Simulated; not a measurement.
# What other settings do to the phonons of SiTe2 monolayer (1T)

Aim: a phonon run on SiTe2 monolayer (1T) at the usual settings, then tests of other inputs against it.

Program: an electronic-structure code. Level of theory: DFT PBEsol, scalar-relativistic, plane waves, PAW. Results are calculated unless marked as measured.

**1. Set-up**

The cell holds 3 atoms: 1 Si and 2 Te. Cell: a = 3.739 Å, b = 3.739 Å, c = 30.424 Å, α = 90.0°, β = 90.0°, γ = 120.0°. Vacuum lies along c.

**2. Linear response at the zone centre**

The cell comes from relaxations at this level that are not shown. The zone centre comes first: it holds the modes that light can see, as far as symmetry allows. No field response is asked, since the mesh shows no gap.

Input file input.yaml:

```yaml
crystal:
  lattice:
    - [3.7394202481, 0.0, 0.0]
    - [-1.869710124, 3.2384329303, 0.0]
    - [0.0, 0.0, 30.424]
  atoms:
    - { symbol: Si, position: [0.0, 0.0, 0.328687878] }
    - { symbol: Te, position: [0.3333333333, 0.6666666667, 0.381811638] }
    - { symbol: Te, position: [0.6666666667, 0.3333333333, 0.2755641179] }
  periodic: [true, true, false]
kpoints:
  mp_grid: { grid: [15, 15, 1] }
hamiltonian:
  xc: pbesol
scf:
  occupations: { method: methfessel_paxton, width: 0.15 }
output:
  eigenvalues: true
phonons:
  method: dfpt
```

Command:

```
$ dft run input.yaml --threads 8 --pin off --max-ram 14336MiB --backend cpu --events-out ev --progress --plain --runs-dir out
```

Numbers of over 12 decimals in the logs are rounded to 6 here.

The program printed:

```text
Warning: crystal.symmetry: narrowed to the stabiliser of the run's FFT grids — unitary ops 12 → 6. A phonons.method: dfpt run fills in the rows of the dynamical matrix that it does not solve by its symmetry operations, which is exact only for operations that map its FFT grids onto themselves: filled in by any other, the frequencies could depend on the order in which like atoms are typed, or, by more than the grids' own error, on where the crystal sits among the grids' points. Excluded: 6 operations. The run can therefore solve more perturbations, solve them on more k-points, or both, and cost more. [rest of the remark cut]
Engine: dft, aarch64-unknown-linux-gnu
Pseudopotentials: kind: paw
Pseudopotential: Si, paw, valence charge 4, recommended cutoff 420 eV (normal), Si.paw
Pseudopotential: Te, paw, valence charge 16, recommended cutoff 420 eV (normal), Te.paw
Functional definition: PBEsol
  exchange = pbesol_x
  correlation = pbesol_c
Crystal: 3 atoms, lattice volume = 368.430 Å³
Basis set: ecut = 420 eV, 7265 PW (Γ), exchange–correlation on 50×50×432 points (8 copies of the dense FFT grid, shifted against one another)
Bands: 22, of which v1, the nominal top of the filled ones, is band 18 counted from 1 (17 counted from 0)
Symmetry: 12 space group operations
k-points: 64 of 225 (irreducible under 2 space group operations, time reversal used)
Non-local potential: Si, projectors of the file, l = 0: 2, l = 1: 2, l = 2: 2
Non-local potential: Te, projectors of the file, l = 0: 2, l = 1: 2, l = 2: 2, l = 3: 2
PAW form: soft (Blöchl's): semilocal exchange-correlation on the pseudo side does not see the compensation charge
PAW frozen core: Si, regenerated for the run's functional, and the local potential with it (the file was generated under x = pbe(κ = 0.804, μ = 0.219515), c = pbe(β = 0.066725))
PAW frozen core: Te, regenerated for the run's functional, and the local potential with it (the file was generated under x = pbe(κ = 0.804, μ = 0.219515), c = pbe(β = 0.066725))
PAW one-centre angular grid: Si, 110 points (default); XC on 64 Gauss nodes
PAW one-centre angular grid: Te, 590 points (default); XC on 64 Gauss nodes
Initial density: superposition of atomic densities (neutral atoms: chi_scale 0, normalization atom), corrected by the library's trained network
Initial wavefunctions: pseudopotential atomic-orbital guess
Functional: x = pbesol(κ = 0.804, μ = 0.123457), c = pbesol(β = 0.046)
SCF iter   1: F=—  HF=-14424.393290 eV  |F-HF|=—  |Δ(HF+E_count)|=         —  Δρ=1.27e-3  dr2=1.01e-2  ethr=1.77e-3  ⟨swp⟩=14.2  Hψ=11213  notcnv=0
preconditioner: auto → LDOS  [metal: Δε(μ)=0.023 eV  Ē_g=8.521 eV  σ=0.150 eV  W_gap=0.13  n_scr=16 (ndim 8)  ℏωp=7.7 eV  f_vac=0.752  D(μ)=1.59/eV (n_scr^D=8)  β→1.0]
SCF iter   2: F=—  HF=-14424.391418 eV  |F-HF|=—  |Δ(HF+E_count)|=   1.87e-3  S|Δr|=    0.00e0  Δρ=4.36e-4  dr2=1.33e-3  ethr=2.80e-5  ⟨swp⟩=3.4  Hψ=3836  notcnv=0
SCF iter   3: F=—  HF=-14424.391226 eV  |F-HF|=—  |Δ(HF+E_count)|=   1.92e-4  S|Δr|=    0.00e0  Δρ=2.05e-4  dr2=2.67e-4  ethr=3.69e-6  ⟨swp⟩=2.9  Hψ=2985  notcnv=0
SCF iter   4: F=—  HF=-14424.391167 eV  |F-HF|=—  |Δ(HF+E_count)|=   5.81e-5  S|Δr|=    0.00e0  Δρ=6.31e-5  dr2=1.57e-5  ethr=7.41e-7  ⟨swp⟩=3.0  Hψ=3078  notcnv=0
SCF iter   5: F=—  HF=-14424.391162 eV  |F-HF|=—  |Δ(HF+E_count)|=   5.38e-6  S|Δr|=    0.00e0  Δρ=1.27e-5  dr2=1.48e-6  ethr=4.36e-8  ⟨swp⟩=3.0  Hψ=3110  notcnv=0
SCF iter   6: F=—  HF=-14424.391198 eV  |F-HF|=—  |Δ(HF+E_count)|=   3.58e-5  S|Δr|=    0.00e0  Δρ=4.05e-6  dr2=1.05e-7  ethr=4.10e-9  ⟨swp⟩=3.6  Hψ=2752  notcnv=0
SCF iter   7: F=—  HF=-14424.391198 eV  |F-HF|=—  |Δ(HF+E_count)|=   4.59e-8  S|Δr|=    0.00e0  Δρ=5.74e-7  dr2=2.79e-9  ethr=2.91e-10  ⟨swp⟩=3.1  Hψ=2615  notcnv=0
SCF iter   8: F=—  HF=-14424.391198 eV  |F-HF|=—  |Δ(HF+E_count)|=   1.15e-8  S|Δr|=    0.00e0  Δρ=1.29e-7  dr2=5.59e-11  ethr=7.76e-12  ⟨swp⟩=3.2  Hψ=2973  notcnv=0
SCF iter   9: F=-14424.391198 eV  HF=-14424.391198 eV  |F-HF|=7.28e-11  |Δ(HF+E_count)|=   1.22e-9  S|Δr|=    0.00e0  Δρ=1.52e-8  dr2=9.13e-13  ethr=1.00e-12  ⟨swp⟩=15.4  Hψ=11427  notcnv=0
SCF 1 converged in 9 iterations: F = -14424.391198 eV  dr2 = 9.13e-13
  greatest PAW one-centre occupation: 0.998 electrons in one spin orbital (limit 2), on the Te atom at site 2 (counted from 0), in its partial waves of l = 2
DFPT response loops at Γ: preconditioner auto → none (partly filled bands, converged f_vac=0.751); β = 0.50; Broyden in place of MSR1
SCF converged after 9 iterations
Stability not checked: this state was not tested for a lower state beside it, because cold or Methfessel-Paxton smearing, or corrected tetrahedra, fill the levels in a way that the test cannot read (fill_not_monotonic; see scf.lower_state_search)
Free energy (F): -14424.391198 eV
Harris-Foulkes:  -14424.391198 eV  (|F-HF|=7.28e-11)
Internal energy: -14424.390348 eV  (E = F + TS)
E sigma→0 (E₀):  -14424.390985 eV
Entropy (-TS):   -0.000850 eV (-0.283 meV/atom)
Fermi energy:    -4.869084 eV
Step filling:    the computed levels leave a gap of 0.0000 eV = 0.0 smearing widths at the electron count; against every level under it full and every level over it empty, smearing changes F+E_penalty+E_count by -1.841 meV and its σ→0 estimate by -1.629 meV
--- Per-component energies (eV) ---
  E_band       = -991.347888
  E_kinetic    = 403.676592
  E_local      = -58246.192931  (includes V_loc(G=0)·N_el)
  E_nonlocal   = -590.866649
  E_hartree    = 29230.509686
  E_xc         = -302.051621
  E_vxc        = -255.983470  (∫ρ·V_xc dr)
  E_paw        = -9668.161402  (= ΣΔE_a)
  E_vpaw       = -763.000517  (= ΣTr[D̂ρ^β])
  E_aug_tail   = -0.000363  (compensation charges beyond the density's cutoff)
  E_ewald      = 24747.915149
  E_core_change = 0.781191  (= ΣΔE_core)
  E_smearing   = -0.000850  (= −TS)
  E_closure    = -0.000000  (closes the sum)
  Σ components = -14424.391198   (vs F -14424.391198, Δ=0.00e0)
--- Band table (eV; the first three rows and the last of 64) ---
  k-point 0: bands = [... 14 lower, -5.3608, -5.3608, -4.7756, -4.7756, -3.3433, -1.6588, -1.4920, -1.4920]
  k-point 1: bands = [... 14 lower, -6.0567, -5.6391, -5.0926, -4.6349, -2.9258, -1.7240 (-1.7240°), -1.4215, -1.2243]
  k-point 2: bands = [... 14 lower, -6.7505, -6.1117, -5.8767, -4.5643, -2.8157, -1.7505, -1.1876, -0.5992]
  k-point 63: bands = [... 14 lower, -8.8260, -7.9633, -6.9457, -5.7504, -3.6777, -1.8116, -0.3733, 0.2343]
  ° read free of the cell's end (the report's vacuum.weakly_bound_levels)
--- Phonons (Γ-DFPT): 6 representative perturbations + reference, on 64 of 225 k-points (Σ response iterations 22) ---
  ASR residual: 4.286e-5 → 0.000e0 eV/Å²; symmetrization residual: 4.779e-6 eV/Å²
  The last average, over the group as it would stand without the narrowing to the FFT grids, took up to 6.594e-7 eV/Å² of the zone centre's force constants
  ASR residual per site (eV/Å²): 8.19e-6 4.29e-5 4.21e-5
  Γ frequencies (cm⁻¹): 0.00 0.00 0.00 81.99 81.99 147.70 205.73 205.73 304.09
  non-analytic LO–TO correction: not included (Born effective charges unavailable; polar crystals: no LO–TO splitting at Γ)
```

The job ended after 47 s (8 threads of Arm Neoverse V2, shared host; peak memory 2.2 GiB; 5.7 min of CPU time).

In the SCF lines HF is the Harris–Foulkes energy and dr2 the Hartree energy of the density residual, in eV; the loop may stop once dr2 is under the threshold and the program's other checks hold. Hψ counts applications of the Hamiltonian.

Numbers from this step:

| Property | Result |
| --- | --- |
| gap on the k-mesh | 0 eV |
| sum-rule residual before enforcement | 4.29e-5 eV/Å² |
| point group | -3m |
| area per atom | 4.037 Å² |
| highest optical mode at the zone centre (no LO-TO term) | 304.1 cm⁻¹ |
| lowest optical zone-centre mode | 81.99 cm⁻¹ |

Patterns of degenerate modes are one choice out of their space. The modes at Γ (shares of kinetic energy by element, %):

| mode | frequency (cm⁻¹) | symmetry | Si % | Te % |
| --- | --- | --- | --- | --- |
| 1 | 0.0 | acoustic | 10 | 90 |
| 2 | 0.0 | acoustic | 10 | 90 |
| 3 | 0.0 | acoustic | 10 | 90 |
| 4 | 82.0 | Eg | 0 | 100 |
| 5 | 82.0 | Eg | 0 | 100 |
| 6 | 147.7 | A1g | 0 | 100 |
| 7 | 205.7 | Eu | 90 | 10 |
| 8 | 205.7 | Eu | 90 | 10 |
| 9 | 304.1 | A2u | 90 | 10 |

Displacements in mode 4 (82.0 cm⁻¹), the largest set to 1:
```
Si1  0.00  0.00  0.00
Te2  0.00  1.00  0.00
Te3  0.00 -1.00  0.00
```

Displacements in mode 6 (147.7 cm⁻¹), the largest set to 1:
```
Si1  0.00  0.00  0.00
Te2  0.00  0.00  1.00
Te3  0.00  0.00 -1.00
```

Before it was imposed, the acoustic sum rule was missed by 4.3e-5 eV/Å². Small misses are needed for a sound result but don't prove that mesh and cutoff are converged. The lowest optical mode is real, 82.0 cm⁻¹.

**3. Response at finite wavevector**

Stability and thermal properties need the whole zone. Linear response on a 3×3×1 q mesh gives force constants as far as a supercell of that size would.

input.yaml: that of step 2 with these lines changed.

```diff
@@ -20 +20,10 @@
   method: dfpt
+  qmesh: [3, 3, 1]
+  temperatures: { t_max: 1000, t_step: 50 }
+  qpath:
+    path:
+      - [0.0, 0.0, 0.0]
+      - [0.5, 0.0, 0.0]
+      - [0.33333333, 0.33333333, 0.0]
+      - [0.0, 0.0, 0.0]
+    npoints: 10
```

The program printed:

```text
[...]
Crystal: 3 atoms, lattice volume = 368.430 Å³
Basis set: ecut = 420 eV, 7265 PW (Γ), exchange–correlation on 50×50×432 points (8 copies of the dense FFT grid, shifted against one another)
Bands: 22, of which v1, the nominal top of the filled ones, is band 18 counted from 1 (17 counted from 0)
Symmetry: 12 space group operations
k-points: 27 of 225 (irreducible under 6 space group operations, time reversal used)
[...]
SCF iter   1: F=—  HF=-14424.393238 eV  |F-HF|=—  |Δ(HF+E_count)|=         —  Δρ=1.28e-3  dr2=9.99e-3  ethr=1.77e-3  ⟨swp⟩=14.0  Hψ=4719  notcnv=0
[...]
SCF iter   9: F=-14424.391198 eV  HF=-14424.391198 eV  |F-HF|=7.28e-12  |Δ(HF+E_count)|=   1.04e-9  S|Δr|=    0.00e0  Δρ=1.56e-8  dr2=9.77e-13  ethr=1.00e-12  ⟨swp⟩=14.9  Hψ=4623  notcnv=0
SCF 1 converged in 9 iterations: F = -14424.391198 eV  dr2 = 9.77e-13
[...]
phonons: the bands overlap, so this run is a metal and interpolates without the dipole-dipole term. If the crystal is really an insulator or semiconductor, its LO-TO splitting is missing
NSCF: frozen V_eff on 27 k-points
WARN: eigensolver did not converge in 7 slots of this pass, the one above among them; of largest residual over every band (k=15): 1 band(s) unlocked (lowest unlocked band 21, counted from 0; max residual 8.72e-5 eV among the unlocked bands, 8.72e-5 eV over every band); of lowest unlocked band (k=3): band 21
[...]
DFPT response loops at q = (0, 0, 0) (fractional): preconditioner auto → none (partly filled bands, converged f_vac=0.751); β = 0.50; Broyden in place of MSR1
[...]
SCF converged after 9 iterations
[...]
Free energy (F): -14424.391198 eV
[...]
Internal energy: -14424.390348 eV  (E = F + TS)
E sigma→0 (E₀):  -14424.390985 eV
Entropy (-TS):   -0.000850 eV (-0.283 meV/atom)
Fermi energy:    -4.869084 eV
[...]
--- Band table (eV; the first three rows and the last of 27) ---
  k-point 0: bands = [... 14 lower, -5.3608, -5.3608, -4.7756, -4.7756, -3.3433, -1.6588, -1.4920, -1.4920]
  k-point 1: bands = [... 14 lower, -6.0567, -5.6391, -5.0926, -4.6349, -2.9258, -1.7240 (-1.7240°), -1.4215, -1.2243]
  k-point 2: bands = [... 14 lower, -6.7505, -6.1117, -5.8767, -4.5643, -2.8157, -1.7505, -1.1876, -0.5992]
  k-point 26: bands = [... 14 lower, -9.4759, -9.3134, -6.3451, -6.3451, -4.2465, -0.7961, -0.7961, -0.2337]
  ° read free of the cell's end (the report's vacuum.weakly_bound_levels)
--- Phonons (Γ-DFPT): 6 representative perturbations + reference (Σ response iterations 22) ---
  ASR residual: 4.460e-5 → 0.000e0 eV/Å²; symmetrization residual: 2.036e-6 eV/Å²
[...]
ASR residual per site (eV/Å²): 3.93e-6 4.46e-5 4.26e-5
  Γ frequencies (cm⁻¹): 0.00 0.00 0.00 81.99 81.99 147.70 205.73 205.73 304.09
--- Phonons (arbitrary-q DFPT): 3 irreducible q on the 3×3×1 mesh ---
  q = [0.0000, 0.0000, 0.0000] (star 1, of the zone-centre solve; hermiticity 4.73e-7, symmetrization 3.93e-11, taken by the last average 9.78e-8): -0.00 0.00 0.00 81.99 81.99 147.70 205.73 205.73 304.09
  q = [0.0000, 0.3333, 0.0000] (star 6, 9 solved perturbations on 120 of 225 k-point pairs; hermiticity 8.74e-7, symmetrization 1.76e-10, taken by the last average 1.65e-7): 44.59 44.63 73.91 87.80 113.84 126.63 229.11 251.18 299.55
  q = [0.3333, 0.3333, 0.0000] (star 2, 6 solved perturbations in 498 linear systems a pass and spin channel, the states on 120 of 225 k-point pairs; hermiticity 9.59e-7, symmetrization 2.49e-7, taken by the last average 4.02e-7): 53.50 103.51 104.48 104.48 108.06 108.06 223.19 278.88 278.88
  sum rule: each row above includes the acoustic sum rule's correction from the zone centre's row sums; it moved no ω² by more than (0.31 cm⁻¹)²
  mesh force constants: q→R imaginary residual 0.00e0; ASR residual 4.460e-5 → 0.000e0 eV/Å²; symmetrization residual 7.994e-15 eV/Å²
  interpolated dispersion: 31 rows × 9 modes
  density of states and harmonic sums: on the 21×21×1 q-mesh, interpolated from the force constants of a 3×3×1 supercell (no non-analytic term)
  largest difference from the sums on the solved wave vectors: F 3.63e-2 eV, S 4.69e-5 and C_V 1.06e-5 eV/K
  zero-point energy: 0.078696 eV/cell   skipped modes (ω ≤ 0): 14, of them read as no rigid motion or as one in doubt: 11 (2.041e-1 modes/cell left out, lowest -24.75 cm⁻¹)   left out of the sums: 2.34e-2 of the cell's modes: C_V's classical limit lies that fraction below 3 k_B per atom; for a crystal, a wire or a layer, F and S can be off by more, and a phonons.interpolated_qmesh denser along its periods is the remedy for the sampling
```

It took 3.4 min on 8 threads; peak memory 2.8 GiB; 26 min of CPU time.

This step gave:

* sum-rule residual before enforcement: 4.46e-5 eV/Å²
* lowest frequency on the path: -24.48 cm⁻¹
* highest frequency on the path or at a solved wavevector: 320.5 cm⁻¹
* lowest mode on the q mesh (acoustic modes at Γ apart): 44.59 cm⁻¹

Frequencies (cm⁻¹) solved at each irreducible wavevector; negative means imaginary. Frequencies by wavevector, by row:

| q in reciprocal lattice units | star | mode 1 | mode 2 | mode 3 | mode 4 | mode 5 | mode 6 | mode 7 | mode 8 | mode 9 |
| --- | --- | --- | --- | --- | --- | --- | --- | --- | --- | --- |
| 0 0 0 | 1 | 0 | 0 | 0 | 82 | 82 | 147.7 | 205.7 | 205.7 | 304.1 |
| 0 0.3333 0 | 6 | 44.6 | 44.6 | 73.9 | 87.8 | 113.8 | 126.6 | 229.1 | 251.2 | 299.6 |
| 0.3333 0.3333 0 | 2 | 53.5 | 103.5 | 104.5 | 104.5 | 108.1 | 108.1 | 223.2 | 278.9 | 278.9 |

Symmetry leaves 3 wavevectors to solve. The lowest mode among them, the acoustic zeros apart, lies at q = (0, 0.333, 0) and is real, 44.6 cm⁻¹. Between them the interpolated path dips to 24i cm⁻¹.

(Part 1 of 2 ends here.)

[Logs are printed without paths, hosts, clocks, repeated set-up lines and the standing remarks that a program may print on its own settings, such as how far it seeks lower states.]

[Hosts, paths, dates, database ids (printed as entryN), source tags and the programs' standing remarks are cut or masked in the printed files.]
